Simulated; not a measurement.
# 1T-ZrSeTe monolayer in a perpendicular field

Wanted: the out-of-plane response of the 1T-ZrSeTe monolayer. A positive field points along +c.

Main program and level: unnamed code; plane-wave DFT, LDA, built-in PAW.

## Step 1: Set-up

The cell holds 3 atoms: 1 Te, 1 Zr and 1 Se. Cell: a = 3.885 Å, b = 3.885 Å, c = 21.622 Å, α = 90.0°, β = 90.0°, γ = 120.0°. Vacuum lies along c.

## Step 2: Relaxing the slab

The starting cell is a guess, so the in-plane lattice and the atoms are relaxed first, with the slab cut off from its images along the normal. The program lengthens the vector along the normal by itself, so c and the volume that it reports differ from the typed ones.

The input, input.yaml:

```yaml
crystal:
  lattice:
    - [3.885, 0.0, 0.0]
    - [-1.9425, 3.3645086937, 0.0]
    - [0.0, 0.0, 21.621984967]
  atoms:
    - { symbol: Te, position: [0.6666666667, 0.3333333333, 0.4162430052] }
    - { symbol: Zr, position: [0.0, 0.0, 0.5066309556] }
    - { symbol: Se, position: [0.3333333333, 0.6666666667, 0.5837569948] }
  periodic: [true, true, false]
kpoints:
  mp_grid: { grid: [12, 12, 1] }
hamiltonian:
  xc: lda
scf:
  occupations: { method: fermi_dirac, width: 0.05 }
  convergence: { dr2_threshold: 1.0e-09 }
relax:
  f_tol: 0.004
  max_steps: 90
  cell: {}
output:
  write_potential: true
  write_density: true
  volumetric_format: npy
```

Run with:

```bash
$ dft run input.yaml --threads 2 --pin off --max-ram 3072MiB --backend cpu --events-out ev --progress --plain --runs-dir out
```

Numbers of over 12 decimals in the logs are rounded to 6 here.

The log of the run:

```text
Warning: crystal.periodic: the lattice vector that does not repeat stood 0.000° off the slab's normal, 21.622 Å along it as the deck builds it. The run solves the slab on a vector along the normal, 31.044 Å long, with every atom where it was (on the deck's vector they left 18.00 Å outside them, and the widest stretch free of ions among them is 1.95 Å). A fractional position that the run reports is one of the run's ce [...]
Warning: relax.cell: scf.convergence.dr2_threshold = 1e-9 eV is looser than the 1.61674103538e-10 eV advised for a relaxation that steers and ends on the stress (1e-10 eV for each atom of the cell: 3, times the square of relax.cell.stress_2d_tol = 0.05 N/m over 13.6 Å (the atoms' height at the walk's start and 5 Å past either face), 3.671e-2 GPa, over a crystal's default 0.05). What an SCF threshold leaves in a stress goes as its square root, and in the free energy as the threshold itself, and one threshold admits the most on a small cell: [figures from the program's tests cut] Set scf.convergence.dr2_threshold to 1.61674103538e-10 eV or tighter. [rest of the remark cut]
crystal.periodic: the lattice vector that does not repeat stood 0.000° off the slab's normal, 21.622 Å along it as the deck builds it. The run solves the slab on a vector along the normal, 31.044 Å long, with every atom where it was (on the deck's vector they left 18.00 Å outside them, and the widest stretch free of ions among them is 1.95 Å). A fractional position that the run reports is one of the run's cell, which [...]
Engine: dft, aarch64-unknown-linux-gnu
Pseudopotentials: kind: paw
Pseudopotential: Te, paw, valence charge 16, recommended cutoff 420 eV (normal), Te.paw
Pseudopotential: Zr, paw, valence charge 12, recommended cutoff 420 eV (normal), Zr.paw
Pseudopotential: Se, paw, valence charge 16, recommended cutoff 420 eV (normal), Se.paw
Functional definition: SPW92
  exchange = slater_x
  correlation = pw_c
Crystal: 3 atoms, lattice volume = 405.779 Å³
Basis set: ecut = 420 eV, 8011 PW (Γ)
Bands: 27, of which v1, the nominal top of the filled ones, is band 22 counted from 1 (21 counted from 0)
Symmetry: 6 space group operations
Space group: P3m1 (ITA 156), of the structure as read, at distance tolerance 7.4e-5 Å
k-points: 19 of 144 (time reversal used)
Non-local potential: Te, projectors of the file, l = 0: 2, l = 1: 2, l = 2: 2, l = 3: 2
Non-local potential: Zr, projectors of the file, l = 0: 3, l = 1: 2, l = 2: 2, l = 3: 2
Non-local potential: Se, projectors of the file, l = 0: 2, l = 1: 2, l = 2: 3, l = 3: 1
PAW form: soft (Blöchl's): semilocal exchange-correlation on the pseudo side does not see the compensation charge
PAW frozen core: Te, regenerated for the run's functional, and the local potential with it (the file was generated under x = pbe(κ = 0.804, μ = 0.219515), c = pbe(β = 0.066725))
PAW frozen core: Zr, regenerated for the run's functional, and the local potential with it (the file was generated under x = pbe(κ = 0.804, μ = 0.219515), c = pbe(β = 0.066725))
PAW frozen core: Se, regenerated for the run's functional, and the local potential with it (the file was generated under x = pbe(κ = 0.804, μ = 0.219515), c = pbe(β = 0.066725))
PAW one-centre angular grid: Te, 590 points (default); XC on 64 Gauss nodes
PAW one-centre angular grid: Zr, 590 points (default); XC on 64 Gauss nodes
PAW one-centre angular grid: Se, 590 points (default); XC on 64 Gauss nodes
Initial density: superposition of atomic densities (neutral atoms: chi_scale 0, normalization atom), corrected by the library's trained network
Initial wavefunctions: pseudopotential atomic-orbital guess
Functional: x = slater, c = lda
SCF iter   1: F=—  HF=-16290.754415 eV  |F-HF|=—  |Δ(HF+E_count)|=         —  Δρ=2.47e-3  dr2=1.24e-1  ethr=1.77e-3  ⟨swp⟩=12.6  Hψ=3244  notcnv=0
preconditioner: auto → LDOS  [metal: Δε(μ)=0.048 eV  Ē_g=6.908 eV  σ=0.050 eV  W_gap=0.23  n_scr=36 (ndim 8)  ℏωp=7.4 eV  f_vac=0.759  D(μ)=1.10/eV (n_scr^D=6)  β→1.0]
SCF iter   2: F=—  HF=-16290.751266 eV  |F-HF|=—  |Δ(HF+E_count)|=   3.15e-3  Δρ=1.40e-3  dr2=1.06e-1  ethr=2.82e-4  ⟨swp⟩=3.9  Hψ=1133  notcnv=0  defer=1
SCF iter   3: F=—  HF=-16290.741805 eV  |F-HF|=—  |Δ(HF+E_count)|=   9.46e-3  Δρ=4.33e-4  dr2=6.14e-3  ethr=2.41e-4  ⟨swp⟩=3.1  Hψ=722  notcnv=0  defer=1
SCF iter   4: F=—  HF=-16290.741392 eV  |F-HF|=—  |Δ(HF+E_count)|=   4.13e-4  Δρ=1.28e-4  dr2=1.83e-4  ethr=1.40e-5  ⟨swp⟩=2.8  Hψ=714  notcnv=0  defer=1
SCF iter   5: F=—  HF=-16290.741395 eV  |F-HF|=—  |Δ(HF+E_count)|=   3.40e-6  Δρ=4.06e-5  dr2=6.06e-6  ethr=4.16e-7  ⟨swp⟩=3.1  Hψ=923  notcnv=0  defer=1
SCF iter   6: F=—  HF=-16290.741397 eV  |F-HF|=—  |Δ(HF+E_count)|=   2.35e-6  Δρ=1.21e-5  dr2=7.07e-7  ethr=1.38e-8  ⟨swp⟩=3.0  Hψ=974  notcnv=0  defer=1
SCF iter   7: F=—  HF=-16290.741482 eV  |F-HF|=—  |Δ(HF+E_count)|=   8.41e-5  Δρ=3.29e-6  dr2=5.50e-8  ethr=1.61e-9  ⟨swp⟩=3.1  Hψ=866  notcnv=0  defer=1
SCF iter   8: F=—  HF=-16290.741482 eV  |F-HF|=—  |Δ(HF+E_count)|=   9.10e-8  Δρ=8.98e-7  dr2=4.60e-9  ethr=1.25e-10  ⟨swp⟩=3.2  Hψ=942  notcnv=0  defer=1
SCF iter   9: F=-16290.741482 eV  HF=-16290.741482 eV  |F-HF|=1.96e-10  |Δ(HF+E_count)|=   7.48e-9  Δρ=2.68e-7  dr2=5.11e-10  ethr=2.27e-12  ⟨swp⟩=11.8  Hψ=3617  notcnv=0
SCF 1 converged in 9 iterations: F = -16290.741482 eV  dr2 = 5.11e-10
  greatest PAW one-centre occupation: 1.000 electrons in one spin orbital (limit 2), on the Se atom at site 2 (counted from 0), in its partial waves of l = 2
relax step   1: F+E_penalty+E_count = -16290.74148162 eV  Δ(F+E_penalty+E_count) = +0.000e0 eV  max|allowed force component| = 1.809e0 eV/Å  Δτ_max = 0.0000 Å  P = -4.938 N/m  Ω = 405.779 Å³  fix = [c, alpha, beta]  reactions: c -0.000 N/m  (9 SCF iters, accepted)
Crystal: 3 atoms, lattice volume = 399.355 Å³
Basis set: ecut = 420 eV, 7843 PW (Γ)
Initial density: handed on by an earlier stage of this run
Initial wavefunctions: those handed on with the density
iter 1 solved again at ethr=7.64e-4 eV; its pass at ethr=3.10e-3 eV (dr2=3.36e-1 eV) is discarded
SCF iter   1: F=—  HF=-16291.130025 eV  |F-HF|=—  |Δ(HF+E_count)|=         —  Δρ=4.62e-3  dr2=3.37e-1  ethr=7.64e-4  ⟨swp⟩=2.0  Hψ=3602  notcnv=0
preconditioner: auto → LDOS  [insulator: Δε(μ)=0.195 eV  Ē_g=7.296 eV  σ=0.050 eV  W_gap=0.67  n_scr=24 (ndim 8)  ℏωp=7.4 eV  f_vac=0.769  D(μ)=0.58/eV (n_scr^D=4)  ε∞_Penn≈2.0  β→1.0]
SCF iter   2: F=—  HF=-16291.190789 eV  |F-HF|=—  |Δ(HF+E_count)|=   6.08e-2  Δρ=5.93e-3  dr2=7.51e-1  ethr=7.64e-4  ⟨swp⟩=4.3  Hψ=994  notcnv=0
[...]
SCF iter   1: F=—  HF=-16291.071261 eV  |F-HF|=—  |Δ(HF+E_count)|=         —  Δρ=1.19e-4  dr2=2.93e-4  ethr=6.64e-7  ⟨swp⟩=4.1  Hψ=3268  notcnv=0
preconditioner: auto → LDOS  [insulator: Δε(μ)=0.177 eV  Ē_g=7.424 eV  σ=0.050 eV  W_gap=0.62  n_scr=24 (ndim 8)  ℏωp=7.4 eV  f_vac=0.768  D(μ)=0.59/eV (n_scr^D=4)  ε∞_Penn≈2.0  β→1.0]
SCF iter   2: F=—  HF=-16291.071405 eV  |F-HF|=—  |Δ(HF+E_count)|=   1.44e-4  Δρ=1.83e-4  dr2=1.81e-3  ethr=6.64e-7  ⟨swp⟩=2.3  Hψ=842  notcnv=0  recentre
SCF iter   3: F=—  HF=-16291.071232 eV  |F-HF|=—  |Δ(HF+E_count)|=   1.73e-4  Δρ=2.83e-5  dr2=8.51e-6  ethr=6.64e-7  ⟨swp⟩=3.0  Hψ=911  notcnv=0
SCF iter   4: F=—  HF=-16291.071234 eV  |F-HF|=—  |Δ(HF+E_count)|=   1.85e-6  Δρ=1.02e-5  dr2=6.38e-7  ethr=1.93e-8  ⟨swp⟩=2.8  Hψ=865  notcnv=0
SCF iter   5: F=—  HF=-16291.071317 eV  |F-HF|=—  |Δ(HF+E_count)|=   8.37e-5  Δρ=2.65e-6  dr2=1.64e-8  ethr=1.45e-9  ⟨swp⟩=2.9  Hψ=950  notcnv=0
SCF iter   6: F=—  HF=-16291.071317 eV  |F-HF|=—  |Δ(HF+E_count)|=   6.29e-8  Δρ=7.16e-7  dr2=3.38e-9  ethr=3.73e-11  ⟨swp⟩=3.2  Hψ=1111  notcnv=0
SCF iter   7: F=-16291.071317 eV  HF=-16291.071317 eV  |F-HF|=1.40e-9  |Δ(HF+E_count)|=   3.45e-9  Δρ=2.72e-7  dr2=2.56e-10  ethr=2.27e-12  ⟨swp⟩=11.7  Hψ=3641  notcnv=0
SCF 3 converged in 7 iterations: F = -16291.071317 eV  dr2 = 2.56e-10
relax step   3: F+E_penalty+E_count = -16291.07131732 eV  Δ(F+E_penalty+E_count) = -2.811e-3 eV  max|allowed force component| = 9.473e-2 eV/Å  Δτ_max = 0.0042 Å  P = -1.124 N/m  Ω = 398.522 Å³  energy of the carried Pulay correction = +2.700e-4 eV  fix = [c, alpha, beta]  reactions: c -0.000 N/m  (7 SCF iters, accepted)
[...]
relax step   4: F+E_penalty+E_count = -16291.08862685 eV  Δ(F+E_penalty+E_count) = -1.731e-2 eV  max|allowed force component| = 7.618e-2 eV/Å  Δτ_max = 0.0315 Å  P = -0.110 N/m  Ω = 386.012 Å³  energy of the carried Pulay correction = +7.470e-4 eV  fix = [c, alpha, beta]  reactions: c -0.000 N/m  (9 SCF iters, accepted)
[...]
relax step   5: F+E_penalty+E_count = -16291.09001971 eV  Δ(F+E_penalty+E_count) = -1.393e-3 eV  max|allowed force component| = 1.754e-2 eV/Å  Δτ_max = 0.0143 Å  P = -0.024 N/m  Ω = 382.846 Å³  energy of the carried Pulay correction = +8.701e-4 eV  fix = [c, alpha, beta]  reactions: c -0.000 N/m  (7 SCF iters, accepted)
[...]
relax step   6: F+E_penalty+E_count = -16291.09008463 eV  Δ(F+E_penalty+E_count) = -6.491e-5 eV  max|allowed force component| = 1.590e-3 eV/Å  Δτ_max = 0.0028 Å  P = +0.004 N/m  Ω = 382.214 Å³  energy of the carried Pulay correction = +8.948e-4 eV  fix = [c, alpha, beta]  reactions: c +0.000 N/m  (6 SCF iters, accepted)
Initial wavefunctions: pseudopotential atomic-orbital guess (no wavefunctions were taken with the density)
iter 1 solved again at ethr=5.46e-7 eV; its pass at ethr=3.10e-3 eV (dr2=2.40e-4 eV) is discarded
SCF iter   1: F=—  HF=-16291.089142 eV  |F-HF|=—  |Δ(HF+E_count)|=         —  Δρ=2.73e-5  dr2=3.92e-7  ethr=5.46e-7  ⟨swp⟩=5.7  Hψ=5197  notcnv=0
eigensolver tolerance schedule: the retry pair's looser diagonalisation over-reported the residual by 611.61 of it (diagonalisation noise at 0.12 of the residual, at the tolerance the schedule requests for it); recorded, not acted on — ethr = c·dr2/N_el stays at c = 1.0e-1
preconditioner: auto → LDOS  [metal: Δε(μ)=0.027 eV  Ē_g=7.540 eV  σ=0.050 eV  W_gap=0.13  n_scr=18 (ndim 8)  ℏωp=7.6 eV  f_vac=0.765  D(μ)=1.11/eV (n_scr^D=6)  β→1.0]
SCF iter   2: F=—  HF=-16291.089223 eV  |F-HF|=—  |Δ(HF+E_count)|=   8.09e-5  Δρ=6.57e-6  dr2=1.93e-7  ethr=8.91e-10  ⟨swp⟩=4.3  Hψ=1321  notcnv=0
SCF iter   3: F=—  HF=-16291.089223 eV  |F-HF|=—  |Δ(HF+E_count)|=   2.21e-7  Δρ=2.54e-6  dr2=4.48e-8  ethr=4.40e-10  ⟨swp⟩=2.9  Hψ=1042  notcnv=0
SCF iter   4: F=—  HF=-16291.089223 eV  |F-HF|=—  |Δ(HF+E_count)|=   1.45e-8  Δρ=4.60e-7  dr2=7.51e-10  ethr=2.27e-12  ⟨swp⟩=15.7  Hψ=5107  notcnv=0
SCF iter   5: F=-16291.089223 eV  HF=-16291.089223 eV  |F-HF|=2.44e-10  |Δ(HF+E_count)|=  4.40e-10  Δρ=1.11e-7  dr2=2.27e-10  ethr=1.71e-12  ⟨swp⟩=9.8  Hψ=2910  notcnv=0
SCF 7 converged in 5 iterations: F = -16291.089223 eV  dr2 = 2.27e-10
relax step   7: F+E_penalty+E_count = -16291.08922301 eV  Δ(F+E_penalty+E_count) = +8.616e-4 eV  max|allowed force component| = 1.662e-3 eV/Å  Δτ_max = 0.0000 Å  P = +0.001 N/m  Ω = 382.214 Å³  fix = [c, alpha, beta]  reactions: c +0.000 N/m  stress off target by 9.91e-4 N/m on what of the cell is left free  SCF on the basis re-selected at this cell (its energy is not comparable with the rows above)  (5 SCF iters)
basis re-selected at this cell: Δ(F+E_penalty+E_count) = +8.616e-4 eV, ΔP = -0.003 N/m vs the last step (what re-selecting the basis moved, of the pressure what is left beyond the Pulay correction that the steps carried, after the strain that the cell walked since its last selection, with what the two solves' SCF thresholds leave and, on support functions, any second-order correction that the steps lacked; it is no m [...]
WARN: The output density's exchange-correlation potential varies sharply where the density is thin. Do not read a vacuum level from v_tot or v_xc, or from such a field of the output density. On a cell that repeats whose density bears no net charge and no dipole along the vacuum's axis use v_es (v_loc + v_h of the components); under efield.dipole_correction with no amplitude use v_es + v_field, which holds any externa [...]
SCF converged after 5 iterations
Free energy (F): -16291.089223 eV
Harris-Foulkes:  -16291.089223 eV  (|F-HF|=2.44e-10)
Internal energy: -16291.081011 eV  (E = F + TS)
E sigma→0 (E₀):  -16291.085117 eV
Entropy (-TS):   -0.008212 eV (-2.737 meV/atom)
Fermi energy:    -5.122053 eV
--- Per-component energies (eV) ---
  E_band       = -1406.933520
  E_kinetic    = 636.380994
  E_local      = -89830.622337  (includes V_loc(G=0)·N_el)
  E_nonlocal   = -810.907865
  E_hartree    = 44622.836498
  E_xc         = -389.116628
  E_vxc        = -395.498247  (∫ρ·V_xc dr)
  E_paw        = -9185.797330  (= ΣΔE_a)
  E_vpaw       = -251.959721  (= ΣTr[D̂ρ^β])
  E_aug_tail   = -0.000750  (compensation charges beyond the density's cutoff)
  E_ewald      = 38662.879984
  E_core_change = 3.266424  (= ΣΔE_core)
  E_smearing   = -0.008212  (= −TS)
  E_closure    = 0.000000  (closes the sum)
  Σ components = -16291.089223   (vs F -16291.089223, Δ=0.00e0)
--- Forces (eV/Å), atoms counted from 1 ---
  atom   1  Te     0.00000000     0.00000000    -0.00016714
  atom   2  Zr    -0.00000000    -0.00000000    -0.00159619
  atom   3  Se    -0.00000000    -0.00000000     0.00161066
  max |Σ_I F_I| component: 1.53e-4 eV/Å
--- 2D stress c σ (N/m, compression-positive) ---
        0.000991      -0.000000       0.000000
       -0.000000       0.000991      -0.000000
        0.000000      -0.000000       0.000000
  P = ½ c Tr σ = 0.0010 N/m
--- Band table (eV; the first three rows and the last of 19) ---
  k-point 0: bands = [... 18 lower, -7.8485, -6.8758, -4.6471, -4.6471, -4.3684, -4.3684, -3.9758, -1.1834, ... 1 higher]
  k-point 1: bands = [... 18 lower, -7.8236, -6.6562, -5.4654, -5.0984, -4.2674, -3.9062, -3.6980, -1.4430, ... 1 higher]
  k-point 2: bands = [... 18 lower, -7.7729, -6.7638, -6.2754, -5.5580, -4.4467, -3.4342, -3.4034, -1.9033, ... 1 higher]
  k-point 18: bands = [... 18 lower, -8.8566, -7.7008, -7.6638, -7.3495, -3.4984, -3.2731, -3.2255, -1.3487, ... 1 higher]
  the weakly bound empty levels are not read free of the cell's end (no_gap_told)
--- Relaxed structure (6 steps of the walk, 6 accepted, 1 SCFs on fresh bases) ---
  F+E_penalty+E_count = -16291.08922301 eV   max|allowed force component| = 1.662e-3 eV/Å   (the final SCF, on the basis selected at the relaxed cell)
  cell:  # Å, volume = 382.2137 Å³
    - [3.770502, 0.0, 0]
    - [-1.885251, 3.265350, 0]
    - [0, 0, 31.043970]
  atoms:
    - { symbol: Te, position: [0.666667, 0.333333, 0.293332] }
    - { symbol: Zr, position: [7.543545929392872e-19, 0, 0.354142] }
    - { symbol: Se, position: [0.333333, 0.666667, 0.401888] }
```

Wall time 2.3 min (2 threads of Arm Neoverse N1, shared host); peak memory 0.62 GiB.

Step by step:

```tsv
step	energy less that of the first step (eV)	largest force component (eV/Å)	volume (Å³)
1	0.0000	1.8092	405.78
2	-0.3270	0.1735	399.36
3	-0.3298	0.0947	398.52
4	-0.3471	0.0762	386.01
5	-0.3485	0.0175	382.85
6	-0.3486	0.0016	382.21
7*	-0.3477	0.0017	382.21
```

Relaxation steps marked * repeat the geometry before them on a plane-wave basis chosen anew for their cell, so energy and pressure can jump there.

Forces are held to the 6 operations that the run works with; a distortion that breaks them can't arise in this run.

```tsv
cell as run	before	after	change
a (Å)	3.885	3.771	-2.9 %
b (Å)	3.885	3.771	-2.9 %
```

The atoms that moved most (Å, along periodic axes as changes of fractional coordinates times the final cell, across vacuum about the mean position):

```tsv
atom	dx	dy	dz	length
Se3	0.000	0.000	-0.146	0.146
Te1	0.000	0.000	0.106	0.106
Zr2	0.000	0.000	0.040	0.040
```

Final coordinates:

```xyz
3
Lattice="3.7705 0.0000 0.0000 -1.8853 3.2654 0.0000 0.0000 0.0000 31.0440" Properties=species:S:1:pos:R:3
Te    1.8853    1.0885    9.1062
Zr    0.0000    0.0000   10.9940
Se    0.0000    2.1769   12.4762
```

Numbers from this step:

```yaml
energy_at_zero_smearing: -16291.0851 eV
```

The lattice constant a goes from 3.885 to 3.771 Å.

[end of part 1 of 3]

[Logs are printed without paths, hosts, clocks, repeated set-up lines and the standing remarks that a program may print on its own settings, such as how far it seeks lower states.]

[Hosts, paths, dates, database ids (printed as entryN), source tags and the programs' standing remarks are cut or masked in the printed files.]

[Maps of the electrostatic potential energy from the program leave out the sawtooth potential of an applied field or a dipole correction, so their vacuum need not be flat; planar profiles and work functions include it.]
